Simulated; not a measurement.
# F-CC-F chair bilayer (AB) in a perpendicular field

Aim: how the F-CC-F chair bilayer (AB) screens a field along its normal, and what the field does to its bands. A positive field points along +c.

Method: plane-wave DFT, PBE-D3(BJ), built-in PAW (set soft_1); PAW set soft_1, in the first sound run; inputs show where later runs differ.

### 1. Set-up

The cell holds 8 atoms: 4 F and 4 C. Its edges and angles: a = 2.508 Å, b = 2.508 Å, c = 49.033 Å, α = 90.0°, β = 90.0°, γ = 120.0°. Regions: layer 1: F-CC-F chair, 4 atoms (2 F and 2 C); layer 2: F-CC-F chair, 4 atoms (2 F and 2 C). Vacuum lies along c.

### 2. Relaxing the slab

The starting cell is a guess, so the in-plane lattice and the atoms are relaxed first, with the slab cut off from its images along the normal.

File input.yaml:

```yaml
crystal:
  lattice:
    - [2.508, 0.0, 0.0]
    - [-1.254, 2.1719917127, 0.0]
    - [0.0, 0.0, 49.0333333347]
  atoms:
    - { symbol: F, position: [0.6666666667, 0.3333333333, 0.407885792] }
    - { symbol: C, position: [0.6666666667, 0.3333333333, 0.4350101972] }
    - { symbol: C, position: [0.3333333333, 0.6666666667, 0.4453433039] }
    - { symbol: F, position: [0.3333333333, 0.6666666667, 0.4724677091] }
    - { symbol: F, position: [0.0, 0.0, 0.5275322909] }
    - { symbol: C, position: [0.0, 0.0, 0.5546566961] }
    - { symbol: C, position: [0.6666666667, 0.3333333333, 0.5649898028] }
    - { symbol: F, position: [0.6666666667, 0.3333333333, 0.592114208] }
  periodic: [true, true, false]
kpoints:
  mp_grid: { grid: [18, 18, 1] }
hamiltonian:
  xc: pbe
  dispersion: d3bj
  pseudopotentials: { kind: paw, paw: { folder: soft_1 } }
scf:
  occupations: { method: fermi_dirac, width: 0.05 }
  convergence: { dr2_threshold: 1.0e-09 }
relax:
  f_tol: 0.004
  max_steps: 90
  cell: {}
output:
  write_potential: true
  write_density: true
  volumetric_format: npy
```

Started as:

```
dft run input.yaml --threads 4 --pin off --max-ram 6144MiB --backend cpu --events-out ev --progress --plain --runs-dir out
```

Numbers of over 12 decimals in the logs are rounded to 6 here.

Output:

```text
Warning: relax.cell: scf.convergence.dr2_threshold = 1e-9 eV is looser than the 2.20831122508e-10 eV advised for a relaxation that steers and ends on the stress (1e-10 eV for each atom of the cell: 8, times the square of relax.cell.stress_2d_tol = 0.05 N/m over 19.0 Å (the atoms' height at the walk's start and 5 Å past either face), 2.627e-2 GPa, over a crystal's default 0.05). What an SCF threshold leaves in a stress goes as its square root, and in the free energy as the threshold itself, and one threshold admits the most on a small cell: [figures from the program's tests cut] Set scf.convergence.dr2_threshold to 2.20831122508e-10 eV or tighter. [rest of the remark cut]
Engine: dft, aarch64-unknown-linux-gnu
Pseudopotentials: kind: paw
Pseudopotential: F, paw, valence charge 7, recommended cutoff 420 eV (normal), soft_1/F.paw
Pseudopotential: C, paw, valence charge 4, recommended cutoff 420 eV (normal), soft_1/C.paw
Functional definition: PBE
  parameter kappa = 0.804
  parameter beta = 0.066725
  exchange = pbe_x(kappa = kappa, mu = beta*pi^2/3)
  correlation = pbe_c(beta = beta)
Crystal: 8 atoms, lattice volume = 267.102 Å³
Basis set: ecut = 420 eV, 5233 PW (Γ), exchange–correlation on 36×36×720 points (8 copies of the dense FFT grid, shifted against one another)
Bands: 30, of which v1, the nominal top of the filled ones, is band 22 counted from 1 (21 counted from 0)
Symmetry: 12 space group operations
Space group: P-3m1 (ITA 164), of the structure as read, at distance tolerance 6.4e-5 Å
k-points: 37 of 324
Non-local potential: F, projectors of the file, l = 0: 2, l = 1: 2, l = 2: 1
Non-local potential: C, projectors of the file, l = 0: 2, l = 1: 2, l = 2: 1
PAW form: soft (Blöchl's): semilocal exchange-correlation on the pseudo side does not see the compensation charge
PAW one-centre angular grid: F, 110 points (default); XC on 64 Gauss nodes
PAW one-centre angular grid: C, 110 points (default); XC on 64 Gauss nodes
Initial density: superposition of atomic densities (neutral atoms: chi_scale 0, normalization atom)
Initial wavefunctions: pseudopotential atomic-orbital guess
Functional: x = pbe(κ = 0.804, μ = 0.219515), c = pbe(β = 0.066725)
SCF iter   1: F=—  HF=-4234.624459 eV  |F-HF|=—  |Δ(HF+E_count)|=         —  Δρ=6.72e-2  dr2=5.45e0  ethr=3.10e-3  ⟨swp⟩=11.9  Hψ=8203  notcnv=0  defer=16
preconditioner: auto → Resta (q_TF=auto, 2.020 Å⁻¹)  ε∞=1.6  [insulator: Δε(μ)=3.782 eV  Ē_g=19.753 eV  σ=0.050 eV  W_gap=1.00  n_scr=30 (ndim 8)  ℏωp=15.1 eV  f_vac=0.759  D(μ)=0.00/eV (n_scr^D=0)  ε∞_Penn≈1.6  vacuum switching on, ρ_ref=2.8e-2 e/Å³]
SCF iter   2: F=—  HF=-4233.095567 eV  |F-HF|=—  |Δ(HF+E_count)|=    1.53e0  Δρ=2.92e-2  dr2=9.25e-1  ethr=3.10e-3  ⟨swp⟩=3.4  Hψ=2636  notcnv=0  defer=108
SCF iter   3: F=—  HF=-4232.945186 eV  |F-HF|=—  |Δ(HF+E_count)|=   1.50e-1  Δρ=1.22e-2  dr2=2.84e-1  ethr=2.10e-3  ⟨swp⟩=4.2  Hψ=3190  notcnv=0  defer=114
SCF iter   4: F=—  HF=-4232.880425 eV  |F-HF|=—  |Δ(HF+E_count)|=   6.48e-2  Δρ=2.04e-3  dr2=4.37e-3  ethr=6.45e-4  ⟨swp⟩=3.5  Hψ=2465  notcnv=0  defer=114
SCF iter   5: F=—  HF=-4232.881694 eV  |F-HF|=—  |Δ(HF+E_count)|=   1.27e-3  Δρ=3.43e-4  dr2=1.26e-4  ethr=9.94e-6  ⟨swp⟩=3.3  Hψ=2719  notcnv=0  defer=114
SCF iter   6: F=—  HF=-4232.881749 eV  |F-HF|=—  |Δ(HF+E_count)|=   5.50e-5  Δρ=1.66e-4  dr2=8.44e-5  ethr=2.87e-7  ⟨swp⟩=3.4  Hψ=2398  notcnv=0  defer=114
SCF iter   7: F=—  HF=-4232.881729 eV  |F-HF|=—  |Δ(HF+E_count)|=   1.93e-5  Δρ=6.24e-5  dr2=7.68e-6  ethr=1.92e-7  ⟨swp⟩=2.6  Hψ=1724  notcnv=0  defer=114
SCF iter   8: F=—  HF=-4232.881725 eV  |F-HF|=—  |Δ(HF+E_count)|=   4.79e-6  Δρ=1.43e-5  dr2=3.51e-7  ethr=1.74e-8  ⟨swp⟩=3.6  Hψ=2271  notcnv=0  defer=114
SCF iter   9: F=—  HF=-4232.881670 eV  |F-HF|=—  |Δ(HF+E_count)|=   5.40e-5  Δρ=3.06e-6  dr2=2.03e-8  ethr=7.98e-10  ⟨swp⟩=3.5  Hψ=2381  notcnv=0  defer=114
SCF iter  10: F=-4232.881670 eV  HF=-4232.881670 eV  |F-HF|=5.73e-10  |Δ(HF+E_count)|=   2.10e-9  Δρ=5.29e-7  dr2=2.92e-10  ethr=2.27e-12  ⟨swp⟩=10.3  Hψ=9759  notcnv=0
SCF 1 converged in 10 iterations: F = -4232.881670 eV  dr2 = 2.92e-10
  greatest PAW one-centre occupation: 0.934 electrons in one spin orbital (limit 2), on the F atom at site 4 (counted from 0), in its partial waves of l = 0
relax step   1: F+E_penalty+E_count = -4232.88167048 eV  Δ(F+E_penalty+E_count) = +0.000e0 eV  max|allowed force component| = 1.794e0 eV/Å  Δτ_max = 0.0000 Å  P = +22.229 N/m  Ω = 267.102 Å³  fix = [c, alpha, beta]  reactions: c +0.000 N/m  (10 SCF iters, accepted)
Crystal: 8 atoms, lattice volume = 278.990 Å³
Basis set: ecut = 420 eV, 5593 PW (Γ), exchange–correlation on 36×36×720 points (8 copies of the dense FFT grid, shifted against one another)
Initial density: handed on by an earlier stage of this run
Initial wavefunctions: those handed on with the density
iter 1 solved again at ethr=1.84e-4 eV; its pass at ethr=3.10e-3 eV (dr2=8.10e-2 eV) is discarded
SCF iter   1: F=—  HF=-4233.212674 eV  |F-HF|=—  |Δ(HF+E_count)|=         —  Δρ=6.79e-3  dr2=8.29e-2  ethr=1.84e-4  ⟨swp⟩=4.3  Hψ=8015  notcnv=0  defer=6
preconditioner: auto → Resta (q_TF=auto, 2.005 Å⁻¹)  ε∞=1.6  [insulator: Δε(μ)=3.068 eV  Ē_g=18.819 eV  σ=0.050 eV  W_gap=1.00  n_scr=30 (ndim 8)  ℏωp=14.7 eV  f_vac=0.762  D(μ)=0.00/eV (n_scr^D=0)  ε∞_Penn≈1.6  vacuum switching on, ρ_ref=2.6e-2 e/Å³]
SCF iter   2: F=—  HF=-4233.189696 eV  |F-HF|=—  |Δ(HF+E_count)|=   2.30e-2  Δρ=3.00e-3  dr2=9.63e-3  ethr=1.84e-4  ⟨swp⟩=4.3  Hψ=2237  notcnv=0  defer=16
SCF iter   3: F=—  HF=-4233.189681 eV  |F-HF|=—  |Δ(HF+E_count)|=   1.47e-5  Δρ=1.20e-3  dr2=1.80e-3  ethr=2.19e-5  ⟨swp⟩=2.9  Hψ=2473  notcnv=0  defer=21
SCF iter   4: F=—  HF=-4233.189421 eV  |F-HF|=—  |Δ(HF+E_count)|=   2.60e-4  Δρ=3.73e-4  dr2=1.64e-4  ethr=4.08e-6  ⟨swp⟩=3.1  Hψ=2350  notcnv=0  defer=25
SCF iter   5: F=—  HF=-4233.189491 eV  |F-HF|=—  |Δ(HF+E_count)|=   7.03e-5  Δρ=1.02e-4  dr2=2.72e-5  ethr=3.72e-7  ⟨swp⟩=3.1  Hψ=2275  notcnv=0  defer=25
SCF iter   6: F=—  HF=-4233.189503 eV  |F-HF|=—  |Δ(HF+E_count)|=   1.19e-5  Δρ=3.58e-5  dr2=3.07e-6  ethr=6.18e-8  ⟨swp⟩=3.1  Hψ=2129  notcnv=0  defer=25
SCF iter   7: F=—  HF=-4233.189447 eV  |F-HF|=—  |Δ(HF+E_count)|=   5.66e-5  Δρ=1.09e-5  dr2=1.42e-7  ethr=6.98e-9  ⟨swp⟩=3.1  Hψ=2326  notcnv=0  defer=25
SCF iter   8: F=—  HF=-4233.189447 eV  |F-HF|=—  |Δ(HF+E_count)|=   1.94e-7  Δρ=3.89e-6  dr2=1.53e-8  ethr=3.23e-10  ⟨swp⟩=2.9  Hψ=2259  notcnv=0  defer=25
SCF iter   9: F=-4233.189447 eV  HF=-4233.189447 eV  |F-HF|=2.02e-10  |Δ(HF+E_count)|=   2.19e-8  Δρ=6.27e-7  dr2=4.89e-10  ethr=2.27e-12  ⟨swp⟩=9.8  Hψ=9508  notcnv=0
[...]
relax step   5: F+E_penalty+E_count = -4233.24304235 eV  Δ(F+E_penalty+E_count) = -4.878e-4 eV  max|allowed force component| = 6.662e-3 eV/Å  Δτ_max = 0.0013 Å  P = -0.034 N/m  Ω = 285.244 Å³  energy of the carried Pulay correction = -1.928e-2 eV  fix = [c, alpha, beta]  reactions: c -0.000 N/m  (6 SCF iters, accepted)
relax step   6: F+E_penalty+E_count = -4233.24309557 eV  Δ(F+E_penalty+E_count) = -5.322e-5 eV  max|allowed force component| = 5.940e-3 eV/Å  Δτ_max = 0.0004 Å  P = +0.020 N/m  Ω = 285.192 Å³  energy of the carried Pulay correction = -1.923e-2 eV  fix = [c, alpha, beta]  reactions: c +0.000 N/m  (6 SCF iters, accepted)
relax step   7: F+E_penalty+E_count = -4233.24307863 eV  Δ(F+E_penalty+E_count) = +1.694e-5 eV  max|allowed force component| = 8.707e-5 eV/Å  Δτ_max = 0.0009 Å  P = +0.000 N/m  Ω = 285.211 Å³  energy of the carried Pulay correction = -1.925e-2 eV  fix = [c, alpha, beta]  reactions: c +0.000 N/m  (6 SCF iters, accepted)
relax step   8: F+E_penalty+E_count = -4233.27573890 eV  Δ(F+E_penalty+E_count) = -3.266e-2 eV  max|allowed force component| = 2.489e-3 eV/Å  Δτ_max = 0.0000 Å  P = +1.281 N/m  Ω = 285.211 Å³  fix = [c, alpha, beta]  reactions: c +0.000 N/m  stress off target by 1.28e0 N/m on what of the cell is left free  SCF on the basis re-selected at this cell (its energy is not comparable with the rows above)  (8 SCF iters)
relax step   9: F+E_penalty+E_count = -4233.27546914 eV  Δ(F+E_penalty+E_count) = +2.698e-4 eV  max|allowed force component| = 1.798e-3 eV/Å  Δτ_max = 0.0027 Å  P = +0.070 N/m  Ω = 286.483 Å³  energy of the carried Pulay correction = -1.355e-3 eV  fix = [c, alpha, beta]  reactions: c +0.000 N/m  (8 SCF iters, accepted)
relax step  10: F+E_penalty+E_count = -4233.27540241 eV  Δ(F+E_penalty+E_count) = +6.673e-5 eV  max|allowed force component| = 4.044e-4 eV/Å  Δτ_max = 0.0016 Å  P = +0.007 N/m  Ω = 286.551 Å³  energy of the carried Pulay correction = -1.428e-3 eV  fix = [c, alpha, beta]  reactions: c +0.000 N/m  (7 SCF iters, accepted)
iter 1 solved again at ethr=1.61e-7 eV; its pass at ethr=3.10e-3 eV (dr2=7.07e-5 eV) is discarded
SCF iter   1: F=—  HF=-4233.276635 eV  |F-HF|=—  |Δ(HF+E_count)|=         —  Δρ=3.02e-5  dr2=2.78e-7  ethr=1.61e-7  ⟨swp⟩=5.7  Hψ=13252  notcnv=0
preconditioner: auto → Resta (q_TF=auto, 1.996 Å⁻¹)  ε∞=1.6  [insulator: Δε(μ)=3.085 eV  Ē_g=18.387 eV  σ=0.050 eV  W_gap=1.00  n_scr=30 (ndim 8)  ℏωp=14.6 eV  f_vac=0.760  D(μ)=0.00/eV (n_scr^D=0)  ε∞_Penn≈1.6  vacuum switching on, ρ_ref=2.5e-2 e/Å³]
SCF iter   2: F=—  HF=-4233.276820 eV  |F-HF|=—  |Δ(HF+E_count)|=   1.86e-4  Δρ=1.37e-5  dr2=6.86e-8  ethr=6.32e-10  ⟨swp⟩=3.6  Hψ=2856  notcnv=0
SCF iter   3: F=—  HF=-4233.276894 eV  |F-HF|=—  |Δ(HF+E_count)|=   7.35e-5  Δρ=5.02e-6  dr2=2.12e-8  ethr=1.56e-10  ⟨swp⟩=3.2  Hψ=2337  notcnv=0
iter 4 met the thresholds in force, and the SCF goes on: an eigenvalue changes by 16.14 meV, over its tolerance of 1.17 meV (output.eigenvalues, Limitations)
SCF iter   4: F=-4233.276908 eV  HF=-4233.276907 eV  |F-HF|=1.25e-6  |Δ(HF+E_count)|=   1.34e-5  Δρ=7.98e-7  dr2=6.20e-10  ethr=2.27e-12  ⟨swp⟩=19.8  Hψ=11512  notcnv=0
SCF iter   5: F=-4233.276908 eV  HF=-4233.276908 eV  |F-HF|=6.16e-9  |Δ(HF+E_count)|=   1.25e-6  Δρ=2.54e-7  dr2=2.28e-10  ethr=1.41e-12  ⟨swp⟩=11.8  Hψ=8598  notcnv=0
SCF 11 converged in 5 iterations: F = -4233.276908 eV  dr2 = 2.28e-10
relax step  11: F+E_penalty+E_count = -4233.27690845 eV  Δ(F+E_penalty+E_count) = -1.506e-3 eV  max|allowed force component| = 2.901e-4 eV/Å  Δτ_max = 0.0000 Å  P = +0.030 N/m  Ω = 286.551 Å³  fix = [c, alpha, beta]  reactions: c +0.000 N/m  stress off target by 3.02e-2 N/m on what of the cell is left free  SCF on the basis re-selected at this cell (its energy is not comparable with the rows above)  (5 SCF iters)
basis re-selected at this cell: Δ(F+E_penalty+E_count) = -1.506e-3 eV, ΔP = +0.023 N/m vs the last step (what re-selecting the basis moved, of the pressure what is left beyond the Pulay correction that the steps carried, after the strain that the cell walked since its last selection, with what the two solves' SCF thresholds leave and, on support functions, any second-order correction that the steps lacked; it is no m [...]
WARN: The output density's exchange-correlation potential varies sharply where the density is thin. Do not read a vacuum level from v_tot or v_xc, or from such a field of the output density. On a cell that repeats whose density bears no net charge and no dipole along the vacuum's axis use v_es (v_loc + v_h of the components); under efield.dipole_correction with no amplitude use v_es + v_field, which holds any externa [...]
SCF converged after 5 iterations
an eigenvalue changed by more than its tolerance at an iteration that met the thresholds in force, so the SCF went on 1 time: the last check found none over its tolerance
Free energy (F): -4233.276908 eV
Harris-Foulkes:  -4233.276908 eV  (|F-HF|=6.16e-9)
Internal energy: -4233.276908 eV  (E = F + TS)
E sigma→0 (E₀):  -4233.276908 eV
Fermi energy:    -6.118675 eV
--- Per-component energies (eV) ---
  E_band       = -764.737817
  E_kinetic    = 1138.211780
  E_local      = -257568.648621  (includes V_loc(G=0)·N_el)
  E_nonlocal   = 440.049397
  E_hartree    = 128084.584676
  E_xc         = -493.222729
  E_vxc        = -623.376960  (∫ρ·V_xc dr)
  E_paw        = -1217.971845  (= ΣΔE_a)
  E_vpaw       = -320.143059  (= ΣTr[D̂ρ^β])
  E_aug_tail   = 0.002890  (compensation charges beyond the density's cutoff)
  E_ewald      = 125384.362738
  E_disp       = -0.645194  (pairwise vdW)
  E_smearing   = -0.000000  (= −TS)
  E_closure    = 0.000000  (closes the sum)
  Σ components = -4233.276908   (vs F -4233.276908, Δ=0.00e0)
--- Forces (eV/Å), atoms counted from 1 ---
  atom   1  F      0.00000000    -0.00000000    -0.00022539
  atom   2  C      0.00000000     0.00000000    -0.00015449
  atom   3  C      0.00000000    -0.00000000    -0.00005868
  atom   4  F     -0.00000000     0.00000000    -0.00029009
  atom   5  F      0.00000000    -0.00000000     0.00029009
  atom   6  C      0.00000000     0.00000000     0.00005868
  atom   7  C      0.00000000    -0.00000000     0.00015449
  atom   8  F      0.00000000     0.00000000     0.00022539
  max |Σ_I F_I| component: 4.63e-18 eV/Å
--- 2D stress c σ (N/m, compression-positive) ---
        0.030185      -0.000000       0.000000
       -0.000000       0.030185       0.000000
        0.000000       0.000000       0.000000
  P = ½ c Tr σ = 0.0302 N/m
--- Band table (eV; the first three rows and the last of 37) ---
  k-point 0: bands = [... 18 lower, -7.7104, -7.7104, -7.7034, -7.7034, -4.6188, -4.3470, -0.3051, -0.3051, ... 4 higher]
  k-point 1: bands = [... 18 lower, -7.9304, -7.9232, -7.7882, -7.7804, -4.4408, -4.1673, -0.2887, -0.2807, ... 4 higher]
  k-point 2: bands = [... 18 lower, -8.4692, -8.4631, -7.9882, -7.9786, -4.0239, -3.7580, -0.2368 (-0.2367°), -0.2057 (-0.2057°), ... 4 higher]
  k-point 36: bands = [... 18 lower, -11.3700, -11.3140, -10.7053, -10.7053, 1.2155, 1.2199, 1.2199, 1.2266, ... 4 higher]
  ° read free of the cell's end (the report's vacuum.weakly_bound_levels)
--- Relaxed structure (9 steps of the walk, 9 accepted, 2 SCFs on fresh bases) ---
  F+E_penalty+E_count = -4233.27690845 eV   max|allowed force component| = 2.901e-4 eV/Å   (the final SCF, on the basis selected at the relaxed cell)
  cell:  # Å, volume = 286.5506 Å³
    - [2.597704, 0, 0]
    - [-1.298852, 2.249678, 0]
    - [0, 0, 49.0333333347]
  atoms:
    - { symbol: F, position: [0.666667, 0.333333, 0.406445] }
    - { symbol: C, position: [0.666667, 0.333333, 0.434433] }
    - { symbol: C, position: [0.333333, 0.666667, 0.444464] }
    - { symbol: F, position: [0.333333, 0.666667, 0.472445] }
    - { symbol: F, position: [2.312964634097209e-18, 1.3877787809430065e-17, 0.527555] }
    - { symbol: C, position: [2.312964634097217e-18, 1.3877787809430072e-17, 0.555536] }
    - { symbol: C, position: [0.666667, 0.333333, 0.565567] }
    - { symbol: F, position: [0.666667, 0.333333, 0.593555] }
```

The job ended after 54 s (4 threads of Arm Neoverse V2, shared host; peak memory 0.75 GiB).

The steps of the relaxation:

| step | energy less that of the first step (eV) | largest force component (eV/Å) | volume (Å³) |
| --- | --- | --- | --- |
| 1 | 0.0000 | 1.7942 | 267.10 |
| 2 | -0.3078 | 0.8442 | 278.99 |
| 3 | -0.3610 | 0.1444 | 284.25 |
| 4 | -0.3609 | 0.0272 | 285.56 |
| 5 | -0.3614 | 0.0067 | 285.24 |
| 6 | -0.3614 | 0.0059 | 285.19 |
| 7 | -0.3614 | 0.0001 | 285.21 |
| 8* | -0.3941 | 0.0025 | 285.21 |
| 9 | -0.3938 | 0.0018 | 286.48 |
| 10 | -0.3937 | 0.0004 | 286.55 |
| 11* | -0.3952 | 0.0003 | 286.55 |

Relaxation steps marked * repeat the geometry before them on a plane-wave basis chosen anew for their cell, so energy and pressure can jump there.

Forces are held to the 12 operations that the run works with; a distortion that breaks them can't arise in this run.

```csv
cell as run,before,after,change
a (Å),2.508,2.598,+3.6 %
b (Å),2.508,2.598,+3.6 %
```

The atoms that moved most (Å, along periodic axes as changes of fractional coordinates times the final cell, across vacuum about the mean position):

| atom | dx | dy | dz | length |
| --- | --- | --- | --- | --- |
| F8 | 0.000 | 0.000 | 0.071 | 0.071 |
| F1 | 0.000 | 0.000 | -0.071 | 0.071 |
| C6 | 0.000 | 0.000 | 0.043 | 0.043 |
| C3 | 0.000 | 0.000 | -0.043 | 0.043 |
| C2 | 0.000 | 0.000 | -0.028 | 0.028 |
| C7 | 0.000 | 0.000 | 0.028 | 0.028 |

The relaxed structure:

```cif
data_structure
_symmetry_space_group_name_H-M 'P 1'
_symmetry_Int_Tables_number 1
_cell_length_a 2.5977
_cell_length_b 2.5977
_cell_length_c 49.0333
_cell_angle_alpha 90.000
_cell_angle_beta 90.000
_cell_angle_gamma 120.000
_cell_volume 286.55
loop_
_atom_site_label
_atom_site_type_symbol
_atom_site_fract_x
_atom_site_fract_y
_atom_site_fract_z
_atom_site_occupancy
F1 F 0.66667 0.33333 0.40645 1
C2 C 0.66667 0.33333 0.43443 1
C3 C 0.33333 0.66667 0.44446 1
F4 F 0.33333 0.66667 0.47245 1
F5 F 0.00000 0.00000 0.52755 1
C6 C 0.00000 0.00000 0.55554 1
C7 C 0.66667 0.33333 0.56557 1
F8 F 0.66667 0.33333 0.59355 1
```

This step gave:

| Item | Value |
| --- | --- |
| gap on the k-mesh | 3.085 eV |

The lattice constant a goes from 2.508 to 2.598 Å.

[end of part 1 of 4]

[Logs are printed without paths, hosts, clocks, repeated set-up lines and the standing remarks that a program may print on its own settings, such as how far it seeks lower states.]

[Hosts, paths, dates, database ids (printed as entryN), source tags and the programs' standing remarks are cut or masked in the printed files.]

[Maps of the electrostatic potential energy from the program leave out the sawtooth potential of an applied field or a dipole correction, so their vacuum need not be flat; planar profiles and work functions include it.]
